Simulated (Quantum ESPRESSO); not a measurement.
# 2H-MoSe2, 1 layer, rectangular cell: a series in strain along the second axis, part 5 of 7

Aim: how the results for 2H-MoSe2, 1 layer, rectangular cell change with strain along the second axis.

Quantum ESPRESSO 7.5; plane-wave DFT, PBE, GBRV ultrasoft pseudopotentials.

So far. Step 3 (Relaxation with pw.x, -4 %): The relaxation lowers the energy by 4 meV an atom. Step 6 (Band structure, -4 %): Along this path the valence top lies between Γ and X and the conduction bottom between S and Y.

## (7) Relaxing the ions, -3 %

The input, m1.relax.in:

```
&control
  prefix = 'm1.relax'
  outdir = './out'
  pseudo_dir = './pseudo'
  nstep = 40
  forc_conv_thr = 0.0003
  calculation = 'relax'
  tstress = .true.
/
&system
  ibrav = 0
  nat = 6
  ntyp = 2
  ecutwfc = 50
  ecutrho = 250
  occupations = 'smearing'
  smearing = 'fd'
  degauss = 0.002
/
&electrons
  conv_thr = 1e-09
  mixing_beta = 0.4
  electron_maxstep = 120
  mixing_mode = 'plain'
/
&ions
/
ATOMIC_SPECIES
  Se  78.9710  se_pbe_v1.uspp.F.UPF
  Mo  95.9500  mo_pbe_v1.uspp.F.UPF
CELL_PARAMETERS angstrom
  3.31832021700000 0.00000000000000 0.00000000000000
  0.00000000000000 5.57506370435000 0.00000000000000
  0.00000000000000 0.00000000000000 18.53106367400000
ATOMIC_POSITIONS crystal
  Se  0.999999999900 0.333334077800 0.409929228600
  Se  0.500000000000 0.833334166800 0.409929240600
  Mo  0.000000000000 -0.000001680600 0.500000000000
  Mo  0.500000000000 0.499998525100 0.500000000000
  Se  0.999999999900 0.333334077800 0.590070771400
  Se  0.500000000000 0.833334166800 0.590070759400
K_POINTS automatic
  10 6 1 0 0 0
```

Command:

```sh
$ OMP_NUM_THREADS=1 mpirun -n 4 pw.x -nk 4 -in m1.relax.in > m1.relax.out
```

The program printed:

```text
[banner, memory and clock lines left out]
Program PWSCF v.7.5 starts
[...]
Message from routine setup:
[...]
number of electrons       =        52.00
     number of Kohn-Sham states=           31
     kinetic-energy cutoff     =      50.0000  Ry
     charge density cutoff     =     250.0000  Ry
[...]
number of k points=    24  Fermi-Dirac smearing, width (Ry)=  0.0020
[...]
Dense  grid:   154495 G-vectors     FFT dimensions: (  32,  54, 180)
[...]
negative rho (up, down):  4.525E-03 0.000E+00
     Starting wfcs are   42 randomized atomic wfcs
[...]
negative rho (up, down):  4.673E-03 0.000E+00
[...]
estimated scf accuracy    <       0.46896027 Ry
[...]
negative rho (up, down):  4.517E-03 0.000E+00
[...]
estimated scf accuracy    <       1.03316675 Ry
[...]
negative rho (up, down):  4.520E-03 0.000E+00
[...]
estimated scf accuracy    <       0.01620960 Ry
[...]
negative rho (up, down):  4.573E-03 0.000E+00
[...]
estimated scf accuracy    <       0.03802090 Ry
[...]
negative rho (up, down):  4.587E-03 0.000E+00
[...]
estimated scf accuracy    <       0.00360710 Ry
[...]
negative rho (up, down):  4.580E-03 0.000E+00
[...]
estimated scf accuracy    <       0.01538550 Ry
[...]
negative rho (up, down):  4.584E-03 0.000E+00
[...]
estimated scf accuracy    <       0.00015929 Ry
[...]
negative rho (up, down):  4.590E-03 0.000E+00
[...]
estimated scf accuracy    <       0.00000608 Ry
[...]
negative rho (up, down):  4.594E-03 0.000E+00
[...]
estimated scf accuracy    <       0.00000140 Ry
[...]
negative rho (up, down):  4.598E-03 0.000E+00
[...]
estimated scf accuracy    <       0.00000481 Ry
[...]
negative rho (up, down):  4.599E-03 0.000E+00
[...]
estimated scf accuracy    <          8.5E-09 Ry
[...]
negative rho (up, down):  4.599E-03 0.000E+00
[...]
estimated scf accuracy    <       0.00000017 Ry
[...]
negative rho (up, down):  4.600E-03 0.000E+00
[...]
estimated scf accuracy    <          3.6E-09 Ry
[...]
negative rho (up, down):  4.601E-03 0.000E+00
[...]
the Fermi energy is     1.0878 ev
!    total energy              =    -453.38536379 Ry
     estimated scf accuracy    <          5.7E-10 Ry
     smearing contrib. (-TS)   =      -0.00000000 Ry
     internal energy E=F+TS    =    -453.38536379 Ry
[...]
one-electron contribution =   -1836.71937801 Ry
     hartree contribution      =     921.73875201 Ry
     xc contribution           =    -157.74107413 Ry
     ewald contribution        =     619.33633634 Ry
     convergence has been achieved in  14 iterations
     negative rho (up, down):  4.601E-03 0.000E+00
[...]
Total force =     0.027580     Total SCF correction =     0.000053
[...]
negative rho (up, down):  4.601E-03 0.000E+00
[...]
negative rho (up, down):  4.588E-03 0.000E+00
[...]
negative rho (up, down):  4.590E-03 0.000E+00
[...]
estimated scf accuracy    <       0.00004170 Ry
[...]
negative rho (up, down):  4.593E-03 0.000E+00
[...]
estimated scf accuracy    <       0.00010052 Ry
[...]
negative rho (up, down):  4.596E-03 0.000E+00
[...]
estimated scf accuracy    <       0.00000291 Ry
[...]
negative rho (up, down):  4.596E-03 0.000E+00
[...]
estimated scf accuracy    <       0.00000076 Ry
[...]
negative rho (up, down):  4.596E-03 0.000E+00
[...]
estimated scf accuracy    <       0.00000022 Ry
[...]
negative rho (up, down):  4.596E-03 0.000E+00
[...]
estimated scf accuracy    <       0.00000005 Ry
[...]
negative rho (up, down):  4.597E-03 0.000E+00
[...]
estimated scf accuracy    <          3.4E-09 Ry
[...]
negative rho (up, down):  4.597E-03 0.000E+00
[...]
the Fermi energy is     1.0646 ev
!    total energy              =    -453.38595890 Ry
     estimated scf accuracy    <          2.1E-10 Ry
     smearing contrib. (-TS)   =      -0.00000000 Ry
     internal energy E=F+TS    =    -453.38595890 Ry
[...]
one-electron contribution =   -1833.75922030 Ry
     hartree contribution      =     920.26715102 Ry
     xc contribution           =    -157.72163355 Ry
     ewald contribution        =     617.82774394 Ry
     convergence has been achieved in   8 iterations
     negative rho (up, down):  4.597E-03 0.000E+00
[...]
Total force =     0.015914     Total SCF correction =     0.000014
[...]
negative rho (up, down):  4.597E-03 0.000E+00
[...]
negative rho (up, down):  4.582E-03 0.000E+00
[...]
negative rho (up, down):  4.585E-03 0.000E+00
[...]
estimated scf accuracy    <       0.00004740 Ry
[...]
negative rho (up, down):  4.589E-03 0.000E+00
[...]
estimated scf accuracy    <       0.00012310 Ry
[...]
negative rho (up, down):  4.592E-03 0.000E+00
[...]
estimated scf accuracy    <       0.00000292 Ry
[...]
negative rho (up, down):  4.593E-03 0.000E+00
[...]
estimated scf accuracy    <       0.00000078 Ry
[...]
negative rho (up, down):  4.593E-03 0.000E+00
[...]
estimated scf accuracy    <       0.00000064 Ry
[...]
negative rho (up, down):  4.593E-03 0.000E+00
[...]
estimated scf accuracy    <       0.00000003 Ry
[...]
negative rho (up, down):  4.593E-03 0.000E+00
[...]
estimated scf accuracy    <       0.00000001 Ry
[...]
negative rho (up, down):  4.593E-03 0.000E+00
[...]
estimated scf accuracy    <          9.3E-10 Ry
[...]
negative rho (up, down):  4.593E-03 0.000E+00
[...]
estimated scf accuracy    <          4.8E-10 Ry
[...]
negative rho (up, down):  4.593E-03 0.000E+00
[...]
the Fermi energy is     1.0388 ev
!    total energy              =    -453.38625559 Ry
     estimated scf accuracy    <          2.5E-11 Ry
     smearing contrib. (-TS)   =      -0.00000000 Ry
     internal energy E=F+TS    =    -453.38625559 Ry
[...]
one-electron contribution =   -1830.37731939 Ry
     hartree contribution      =     918.58621205 Ry
     xc contribution           =    -157.69984951 Ry
     ewald contribution        =     616.10470126 Ry
     convergence has been achieved in  10 iterations
     negative rho (up, down):  4.593E-03 0.000E+00
[...]
Total force =     0.005590     Total SCF correction =     0.000008
[...]
negative rho (up, down):  4.593E-03 0.000E+00
[...]
negative rho (up, down):  4.585E-03 0.000E+00
[...]
negative rho (up, down):  4.587E-03 0.000E+00
[...]
estimated scf accuracy    <       0.00001264 Ry
[...]
negative rho (up, down):  4.589E-03 0.000E+00
[...]
estimated scf accuracy    <       0.00003525 Ry
[...]
negative rho (up, down):  4.590E-03 0.000E+00
[...]
estimated scf accuracy    <       0.00000068 Ry
[...]
negative rho (up, down):  4.591E-03 0.000E+00
[...]
estimated scf accuracy    <       0.00000016 Ry
[...]
negative rho (up, down):  4.591E-03 0.000E+00
[...]
estimated scf accuracy    <       0.00000012 Ry
[...]
negative rho (up, down):  4.591E-03 0.000E+00
[...]
estimated scf accuracy    <          6.9E-09 Ry
[...]
negative rho (up, down):  4.591E-03 0.000E+00
[...]
estimated scf accuracy    <          1.7E-09 Ry
[...]
negative rho (up, down):  4.591E-03 0.000E+00
[...]
estimated scf accuracy    <          3.7E-11 Ry
[...]
negative rho (up, down):  4.591E-03 0.000E+00
[...]
the Fermi energy is     1.0286 ev
!    total energy              =    -453.38629799 Ry
     estimated scf accuracy    <          2.8E-11 Ry
     smearing contrib. (-TS)   =      -0.00000000 Ry
     internal energy E=F+TS    =    -453.38629799 Ry
[...]
one-electron contribution =   -1828.58165463 Ry
     hartree contribution      =     917.69361189 Ry
     xc contribution           =    -157.68845165 Ry
     ewald contribution        =     615.19019640 Ry
     convergence has been achieved in   9 iterations
     negative rho (up, down):  4.591E-03 0.000E+00
[...]
Total force =     0.001996     Total SCF correction =     0.000008
[...]
negative rho (up, down):  4.591E-03 0.000E+00
[...]
negative rho (up, down):  4.590E-03 0.000E+00
[...]
negative rho (up, down):  4.590E-03 0.000E+00
[...]
estimated scf accuracy    <       0.00000035 Ry
[...]
negative rho (up, down):  4.590E-03 0.000E+00
[...]
estimated scf accuracy    <       0.00000073 Ry
[...]
negative rho (up, down):  4.591E-03 0.000E+00
[...]
estimated scf accuracy    <       0.00000004 Ry
[...]
negative rho (up, down):  4.591E-03 0.000E+00
[...]
estimated scf accuracy    <       0.00000003 Ry
[...]
negative rho (up, down):  4.591E-03 0.000E+00
[...]
estimated scf accuracy    <          3.9E-09 Ry
[...]
negative rho (up, down):  4.591E-03 0.000E+00
[...]
estimated scf accuracy    <          5.7E-10 Ry
[...]
negative rho (up, down):  4.591E-03 0.000E+00
[...]
estimated scf accuracy    <          4.3E-11 Ry
[...]
negative rho (up, down):  4.591E-03 0.000E+00
[...]
estimated scf accuracy    <          1.5E-11 Ry
[...]
negative rho (up, down):  4.591E-03 0.000E+00
[...]
the Fermi energy is     1.0288 ev
!    total energy              =    -453.38630132 Ry
     estimated scf accuracy    <          5.4E-13 Ry
     smearing contrib. (-TS)   =      -0.00000000 Ry
     internal energy E=F+TS    =    -453.38630132 Ry
[...]
one-electron contribution =   -1828.29290730 Ry
     hartree contribution      =     917.55002294 Ry
     xc contribution           =    -157.68666514 Ry
     ewald contribution        =     615.04324819 Ry
     convergence has been achieved in   9 iterations
     negative rho (up, down):  4.591E-03 0.000E+00
[...]
Total force =     0.000971     Total SCF correction =     0.000002
[...]
negative rho (up, down):  4.591E-03 0.000E+00
[...]
negative rho (up, down):  4.590E-03 0.000E+00
[...]
negative rho (up, down):  4.590E-03 0.000E+00
[...]
estimated scf accuracy    <       0.00000008 Ry
[...]
negative rho (up, down):  4.590E-03 0.000E+00
[...]
estimated scf accuracy    <       0.00000005 Ry
[...]
negative rho (up, down):  4.591E-03 0.000E+00
[...]
estimated scf accuracy    <       0.00000003 Ry
[...]
negative rho (up, down):  4.591E-03 0.000E+00
[...]
estimated scf accuracy    <          9.2E-10 Ry
[...]
negative rho (up, down):  4.591E-03 0.000E+00
[...]
estimated scf accuracy    <          2.7E-09 Ry
[...]
negative rho (up, down):  4.591E-03 0.000E+00
[...]
estimated scf accuracy    <          2.8E-10 Ry
[...]
negative rho (up, down):  4.591E-03 0.000E+00
[...]
estimated scf accuracy    <          7.4E-11 Ry
[...]
negative rho (up, down):  4.591E-03 0.000E+00
[...]
the Fermi energy is     1.0301 ev
!    total energy              =    -453.38630221 Ry
     estimated scf accuracy    <          1.6E-12 Ry
     smearing contrib. (-TS)   =      -0.00000000 Ry
     internal energy E=F+TS    =    -453.38630221 Ry
[...]
one-electron contribution =   -1828.20698665 Ry
     hartree contribution      =     917.50729836 Ry
     xc contribution           =    -157.68616089 Ry
     ewald contribution        =     614.99954698 Ry
     convergence has been achieved in   8 iterations
     negative rho (up, down):  4.591E-03 0.000E+00
[...]
Total force =     0.000096     Total SCF correction =     0.000002
[...]
negative rho (up, down):  4.591E-03 0.000E+00
[...]
```

The job ended after 6.6 min (4 MPI ranks of Arm Neoverse V1, shared host; peak memory 1.2 GiB; 26 min of CPU time).

Relaxation path:

| step | energy less that of the first step (eV) | largest force (eV/Å) |
| --- | --- | --- |
| 1 | 0.0000 | 0.3151 |
| 2 | -0.0081 | 0.1937 |
| 3 | -0.0121 | 0.0717 |
| 4 | -0.0127 | 0.0266 |
| 5 | -0.0128 | 0.0142 |
| 6 | -0.0128 | 0.0012 |

The atoms that moved most (Å):

| atom | dx | dy | dz | length |
| --- | --- | --- | --- | --- |
| Se5 | 0.000 | 0.004 | 0.017 | 0.018 |
| Se1 | 0.000 | 0.004 | -0.017 | 0.018 |
| Se6 | 0.000 | 0.004 | 0.017 | 0.018 |
| Se2 | 0.000 | 0.004 | -0.017 | 0.018 |
| Mo4 | 0.000 | -0.008 | 0.000 | 0.008 |
| Mo3 | 0.000 | -0.008 | 0.000 | 0.008 |

Final coordinates:

```xyz
6
Lattice="3.3183 0.0000 0.0000 0.0000 5.5751 0.0000 0.0000 0.0000 18.5311" Properties=species:S:1:pos:R:3
Se    3.3183    1.8623    7.5790
Se    1.6592    4.6499    7.5790
Mo    0.0000   -0.0079    9.2655
Mo    1.6592    2.7796    9.2655
Se    3.3183    1.8623   10.9520
Se    1.6592    4.6499   10.9520
```

The relaxation lowers the energy by 2 meV an atom.

Numbers from this step:

| Item | Value |
| --- | --- |
| free energy | -6168.6349 eV |
| Fermi energy | 1.030 eV |

## (8) Self-consistent run, -3 %

The input, m1.scf.in:

```
&control
  prefix = 'm1.scf'
  outdir = './out'
  pseudo_dir = './pseudo'
  calculation = 'scf'
  tprnfor = .true.
/
&system
  ibrav = 0
  nat = 6
  ntyp = 2
  ecutwfc = 40
  ecutrho = 200
  occupations = 'smearing'
  smearing = 'fd'
  degauss = 0.002
  nbnd = 30
/
&electrons
  conv_thr = 1e-09
  mixing_beta = 0.4
  electron_maxstep = 120
  mixing_mode = 'plain'
/
ATOMIC_SPECIES
  Se  78.9710  se_pbe_v1.uspp.F.UPF
  Mo  95.9500  mo_pbe_v1.uspp.F.UPF
CELL_PARAMETERS angstrom
  3.31832021700000 0.00000000000000 0.00000000000000
  0.00000000000000 5.57506370435000 0.00000000000000
  0.00000000000000 0.00000000000000 18.53106367400000
ATOMIC_POSITIONS crystal
  Se  0.999999999900 0.334044736400 0.408990014300
  Se  0.500000000000 0.834044751200 0.408990025300
  Mo  0.000000000000 -0.001422791800 0.500000000000
  Mo  0.500000000000 0.498577150400 0.500000000000
  Se  0.999999999900 0.334044736400 0.591009985700
  Se  0.500000000000 0.834044751200 0.591009974700
K_POINTS automatic
  10 6 1 0 0 0
```

Command:

```sh
$ OMP_NUM_THREADS=1 mpirun -n 4 pw.x -nk 4 -in m1.scf.in > m1.scf.out
```

The program printed:

```text
[banner, memory and clock lines left out]
Program PWSCF v.7.5 starts
[...]
Message from routine setup:
[...]
number of electrons       =        52.00
     number of Kohn-Sham states=           30
     kinetic-energy cutoff     =      40.0000  Ry
     charge density cutoff     =     200.0000  Ry
[...]
number of k points=    24  Fermi-Dirac smearing, width (Ry)=  0.0020
[...]
Dense  grid:   110499 G-vectors     FFT dimensions: (  30,  48, 160)
[...]
negative rho (up, down):  4.756E-03 0.000E+00
     Starting wfcs are   42 randomized atomic wfcs
[...]
negative rho (up, down):  4.929E-03 0.000E+00
[...]
estimated scf accuracy    <       0.47689824 Ry
[...]
negative rho (up, down):  4.799E-03 0.000E+00
[...]
estimated scf accuracy    <       1.09562458 Ry
[...]
negative rho (up, down):  4.804E-03 0.000E+00
[...]
estimated scf accuracy    <       0.01800970 Ry
[...]
negative rho (up, down):  4.856E-03 0.000E+00
[...]
estimated scf accuracy    <       0.04954442 Ry
[...]
negative rho (up, down):  4.874E-03 0.000E+00
[...]
estimated scf accuracy    <       0.00500715 Ry
[...]
negative rho (up, down):  4.880E-03 0.000E+00
[...]
estimated scf accuracy    <       0.00092961 Ry
[...]
negative rho (up, down):  4.883E-03 0.000E+00
[...]
estimated scf accuracy    <       0.00002036 Ry
[...]
negative rho (up, down):  4.884E-03 0.000E+00
[...]
estimated scf accuracy    <       0.00000542 Ry
[...]
negative rho (up, down):  4.886E-03 0.000E+00
[...]
estimated scf accuracy    <       0.00000370 Ry
[...]
negative rho (up, down):  4.887E-03 0.000E+00
[...]
estimated scf accuracy    <       0.00000206 Ry
[...]
negative rho (up, down):  4.888E-03 0.000E+00
[...]
estimated scf accuracy    <       0.00000010 Ry
[...]
negative rho (up, down):  4.888E-03 0.000E+00
[...]
estimated scf accuracy    <       0.00000004 Ry
[...]
negative rho (up, down):  4.888E-03 0.000E+00
[...]
estimated scf accuracy    <          9.7E-09 Ry
[...]
negative rho (up, down):  4.888E-03 0.000E+00
[...]
the Fermi energy is     1.0037 ev
!    total energy              =    -453.38419499 Ry
     estimated scf accuracy    <          9.9E-10 Ry
     smearing contrib. (-TS)   =      -0.00000000 Ry
     internal energy E=F+TS    =    -453.38419499 Ry
[...]
one-electron contribution =   -1828.20596848 Ry
     hartree contribution      =     917.50995204 Ry
     xc contribution           =    -157.68772536 Ry
     ewald contribution        =     614.99954681 Ry
     convergence has been achieved in  14 iterations
     negative rho (up, down):  4.888E-03 0.000E+00
[...]
Total force =     0.000112     Total SCF correction =     0.000074
[...]
```

The job ended after 63 s (4 MPI ranks; peak memory 0.64 GiB; 4.2 min of CPU time).

This step gave:

| Property | Result |
| --- | --- |
| free energy | -6168.6062 eV |
| Fermi energy | 1.004 eV |
| valence top, on the run's zero | 0.2041 eV |
| conduction bottom, on the run's zero | 1.768 eV |
| gap by band count | 1.563 eV |

(Part 5 of 7 ends here.)

[Logs are printed without paths, hosts, clocks, repeated set-up lines and the standing remarks that a program may print on its own settings, such as how far it seeks lower states.]

[Hosts, paths, dates, database ids (printed as entryN), source tags and the programs' standing remarks are cut or masked in the printed files.]

[Maps of the electrostatic potential energy from the unnamed code leave out the sawtooth potential of an applied field or a dipole correction, so their vacuum need not be flat; planar profiles and work functions include it.]
